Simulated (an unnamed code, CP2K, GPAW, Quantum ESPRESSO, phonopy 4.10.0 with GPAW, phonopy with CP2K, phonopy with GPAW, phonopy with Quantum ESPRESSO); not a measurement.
# GeTe3Pb (Pm-3m): zone-centre modes from displaced atoms, part 3 of 3

Wanted: relaxed cell and Γ modes of GeTe3Pb (Pm-3m), from more than one program.

unnamed code; DFT LDA, scalar-relativistic, plane waves, PAW (first level; the others are named where they enter).

So far, highest optical zone-centre mode (no LO-TO term) (cm⁻¹): step 5 (reference phonons by linear response, LDA) 181; step 7 (force constants by phonopy, Quantum ESPRESSO LDA) 184; step 10 (force constants by phonopy, CP2K LDA DZVP-MOLOPT-SR-GTH) 171.

The structure was built from a prototype and need not be the compound's stable phase.

### 12. Forces on displaced atoms, GPAW LDA szp(dzp)

Atomic orbitals (szp(dzp)) on a grid make a smaller and less complete basis than plane waves.

This step: DFT LDA, scalar-relativistic, numerical atomic orbitals (szp(dzp)), GPAW PAW setups (GPAW 26.7.0).

Contents of forces.py:

```python
import os
import numpy as np
from ase.io import read, write
from gpaw import GPAW, FermiDirac
from glob import glob
from ase.parallel import parprint, world

def calculator(label):
    return GPAW(mode='lcao', basis='szp(dzp)', h=0.18, xc='LDA', kpts={'size': (6, 6, 6), 'gamma': True},
                occupations=FermiDirac(0.1), convergence={'density': 1e-7}, maxiter=200, txt=label + '.txt')

forces = []
for name in sorted(glob('POSCAR-*')):
    atoms = read(name, format='vasp')
    atoms.calc = calculator(name.replace('POSCAR', 'disp'))
    forces.append(atoms.get_forces())
    parprint(name, 'energy', round(atoms.get_potential_energy(), 6), 'eV  largest force', round(float(abs(forces[-1]).max()), 5), 'eV/A', flush=True)
if world.rank == 0:
    np.save('forces.npy', np.array(forces))
```

Contents of POSCAR:

```
Pb Ge Te
 1.0000000000000000
     5.3183740233895307   -0.0000000000000000    0.0000000000000000
    -0.0000000000000000    5.3183740233895307    0.0000000000000000
     0.0000000000000000    0.0000000000000000    5.3183740233895307
 Pb  Ge  Te 
   1   1   3
Direct
 -0.0000000000000000  0.0000000000000000  0.0000000000000000
  0.4999999999999999  0.4999999999999999  0.4999999999999999
  0.4999999999999999  0.4999999999999999  0.0000000000000000
  0.4999999999999999 -0.0000000000000000  0.4999999999999999
  0.0000000000000000  0.4999999999999999  0.4999999999999999
```

Contents of displace.py:

```python
import phonopy
from phonopy.interface.calculator import read_crystal_structure, write_supercells_with_displacements

cell, info = read_crystal_structure('POSCAR', interface_mode='vasp')
ph = phonopy.Phonopy(cell, supercell_matrix=[1, 1, 1], primitive_matrix='P')
ph.generate_displacements(distance=0.02)
write_supercells_with_displacements('vasp', ph.supercell, ph.supercells_with_displacements)
ph.save('phonopy_disp.yaml')
print(len(ph.supercells_with_displacements), 'displaced supercells of', len(ph.supercell), 'atoms')
```

Run with:

```console
python displace.py
mpirun -n 2 gpaw python forces.py
```

Log:

```text
POSCAR-001 energy -17.618345 eV  largest force 0.04394 eV/A
POSCAR-002 energy -17.616939 eV  largest force 0.15736 eV/A
POSCAR-003 energy -17.616816 eV  largest force 0.16216 eV/A
```

The largest force components lie between 0.044 and 0.16 eV/Å.

### 13. From forces to phonons, GPAW LDA szp(dzp)

Contents of phonons.py:

```python
import numpy as np
import phonopy

ph = phonopy.load('phonopy_disp.yaml', produce_fc=False, is_nac=False)
f = np.load('forces.npy')
ph.forces = f - f.mean(axis=1, keepdims=True)
ph.produce_force_constants()
ph.symmetrize_force_constants()
ph.run_qpoints([[0, 0, 0]])
print('THz', np.round(ph.qpoints.frequencies[0], 3))
ph.set_irreps([0, 0, 0], degeneracy_tolerance=0.05)
ph.show_irreps()
```

Run with:

```console
python phonons.py
```

Log:

```text
THz [-2.277 -2.277 -2.277 -1.284 -1.284 -1.284 -1.114 -1.114 -1.114 -0.
 -0.     0.     6.402  6.402  6.402]

-------------------------------
  Irreducible representations
-------------------------------
q-point: [0. 0. 0.]
Point group: m-3m
Point group at q-point: m-3m

Original rotation matrices:

     1         2         3         4         5         6
 --------  --------  --------  --------  --------  --------
  1  0  0  -1  0  0   0 -1  0   0  1  0  -1  0  0   1  0  0
  0  1  0   0 -1  0   1  0  0  -1  0  0   0 -1  0   0  1  0
  0  0  1   0  0 -1   0  0  1   0  0 -1   0  0  1   0  0 -1

     7         8         9        10        11        12
 --------  --------  --------  --------  --------  --------
[...]
13        14        15        16        17        18
 --------  --------  --------  --------  --------  --------
[...]
37        38        39        40        41        42
[...]
43        44        45        46        47        48
[...]
Transformation matrix:

 1.000  0.000  0.000
 0.000  1.000  0.000
[...]
C2        sgd       C3        S6        C4        S4
[...]
C3        S6        C2        sgd       C3        S6
[...]
C4        S4        C3        S6        C4        S4
[...]
C3        S6        C2        sgd       C3        S6
 --------  --------  --------  --------  --------  --------
[...]
C2        sgd       C3        S6        C4        S4
 --------  --------  --------  --------  --------  --------
[...]
0  0 -1   0  0  1   0  0 -1   0  0  1   0  0 -1   0  0  1
  0 -1  0   0  1  0  -1  0  0   1  0  0   0  1  0   0 -1  0

Character table:

  1 (  -2.277): T1u
    ( 3,   0.0) ( 3, 180.0) ( 1,   0.0) ( 1, 180.0) ( 1, 180.0) ( 1,   0.0)
    ( 1,   0.0) ( 1, 180.0) ( 1, 180.0) ( 1,   0.0) ( 1, 180.0) ( 1,   0.0)
    ( 1, 180.0) ( 1,   0.0) ( 1, 180.0) ( 1,   0.0) ( 0,   0.0) ( 0,   0.0)
[...]
4 (  -1.284): T2u
[...]
7 (  -1.114): T1u
[...]
10 (  -0.000): T1u
[...]
13 (   6.402): T1u
[...]
( 0,   0.0) ( 0,   0.0) ( 1, 180.0) ( 1,   0.0) ( 0,   0.0) ( 0,   0.0)
    ( 1, 180.0) ( 1,   0.0) ( 0,   0.0) ( 0,   0.0) ( 1,   0.0) ( 1, 180.0)
```

Numbers from this step:

- highest optical zone-centre mode (no LO-TO term): 213.5 cm⁻¹
- lowest optical zone-centre mode: -75.94 cm⁻¹

No LO-TO term; unit eigenvectors of the mass-weighted matrix. Modes at Γ, with each element's share of the kinetic energy (negative means imaginary):

```
mode  frequency (cm⁻¹)  symmetry  Pb %  Ge %  Te %
   1             -75.9       T1u    38     7    55
   2             -75.9       T1u    38     7    55
   3             -75.9       T1u    38     7    55
   4             -42.8       T2u     0     0   100
   5             -42.8       T2u     0     0   100
   6             -42.8       T2u     0     0   100
   7             -37.1       T1u    31    39    30
   8             -37.1       T1u    31    39    30
   9             -37.1       T1u    31    39    30
  10               0.0       T1u    31    11    58
  11               0.0       T1u    31    11    58
  12               0.0       T1u    31    11    58
  13             213.5       T1u     0    43    57
  14             213.5       T1u     0    43    57
  15             213.5       T1u     0    43    57
```

The highest optical mode goes from 181 cm⁻¹ in the first level to 214 cm⁻¹ in the same cell.

### 14. Side by side: unnamed-code LDA and GPAW LDA szp(dzp)

Numbers from this step:

```
root-mean-square difference : 16.55 cm⁻¹
largest difference          : 32.6 cm⁻¹
```

Optical modes, paired by symmetry label. Frequencies side by side, by row:

```
q (reciprocal lattice)  mode  unnamed LDA (cm⁻¹)  GPAW LDA szp(dzp) (cm⁻¹)
                 0 0 0     1              -71.1                     -75.9
                 0 0 0     2              -71.1                     -75.9
                 0 0 0     3              -71.1                     -75.9
                 0 0 0     4              -44.4                     -42.8
                 0 0 0     5              -44.4                     -42.8
                 0 0 0     6              -44.4                     -42.8
                 0 0 0     7              -34.4                     -37.1
                 0 0 0     8              -34.4                     -37.1
                 0 0 0     9              -34.4                     -37.1
                 0 0 0    13              180.9                     213.5
                 0 0 0    14              180.9                     213.5
                 0 0 0    15              180.9                     213.5
```

The largest difference on the solved modes is 32.6 cm⁻¹, 18 % of the first level's highest frequency, on a mode that goes from 181 to 214 cm⁻¹.

### 15. All levels side by side

Results are set side by side.

Optical modes at the zone centre, no LO-TO term. Levels:

```
                                 level  volume (Å³/atom)  highest (cm⁻¹)  median (cm⁻¹)  lowest optical (cm⁻¹)  imaginary modes  CPU time (s)
                           unnamed LDA             30.09           180.9          -39.4                  -71.2                9         234.6
Quantum ESPRESSO LDA GBRV ultrasoft 45             30.09           184.1          -41.9                  -72.6                9             -
       CP2K LDA DZVP-MOLOPT-SR-GTH 400             30.09           171.1          -42.9                  -75.1                9             -
                     GPAW LDA szp(dzp)             30.09           213.5            -40                  -75.9                9             -
```

The highest mode spans 171.1 to 213.5 cm⁻¹ over the rows.

### 16. What came out

```
space group after relaxation                                            : Pm-3m
volume per atom                                                         : 30.1 Å³
highest and lowest optical mode, unnamed-code LDA                             : 181 and -71 cm⁻¹
highest and lowest optical mode, Quantum ESPRESSO LDA GBRV ultrasoft 45 : 184 and -73 cm⁻¹
highest and lowest optical mode, CP2K LDA DZVP-MOLOPT-SR-GTH 400        : 171 and -75 cm⁻¹
highest and lowest optical mode, GPAW LDA szp(dzp)                      : 214 and -76 cm⁻¹
highest optical zone-centre mode (no LO-TO term) (first level)          : 180.9 cm⁻¹
```

With unnamed-code LDA the optical modes of GeTe3Pb at the zone centre run from 71i to 181 cm⁻¹, so the structure is a saddle point at this level. In the first level's cell, Quantum ESPRESSO LDA GBRV ultrasoft 45 misses unnamed-code LDA by 1.4 %, and GPAW LDA szp(dzp), the farthest, misses it by 9.1 % of its highest frequency (root mean square). Of the further levels Quantum ESPRESSO LDA GBRV ultrasoft 45 and CP2K LDA DZVP-MOLOPT-SR-GTH 400 stand closest, 3.8 % apart by the same measure. Imaginary modes count as negative numbers here; near zero a small change of the force constants moves a frequency far, so these shares overstate differences in soft modes and another measure could rank the levels otherwise. Every level has imaginary modes at the zone centre, so this structure is a saddle point. These are harmonic frequencies at zero temperature: anharmonic shifts and linewidths and thermal expansion are left out. Spin-orbit coupling is left out, which can matter for the heavy elements here. The functional closes or nearly closes the gap here, so the crystal was run with smearing as for a metal, whatever it is in nature. The structure is a hypothetical one, built on a prototype. The electrons are smeared by 0.0999611 and 0.1 eV in the forces, which acts like an electron temperature; in a metal or semimetal, modes can move by several per cent with it and with the k mesh.

[Host names and launcher messages were left out of these logs when they were recorded.]

[Logs are printed without paths, hosts, clocks, repeated set-up lines and the standing remarks that a program may print on its own settings, such as how far it seeks lower states.]

[Hosts, paths, dates, database ids (printed as entryN), source tags and the programs' standing remarks are cut or masked in the printed files.]

[This study's Quantum ESPRESSO runs used version 7.5.]
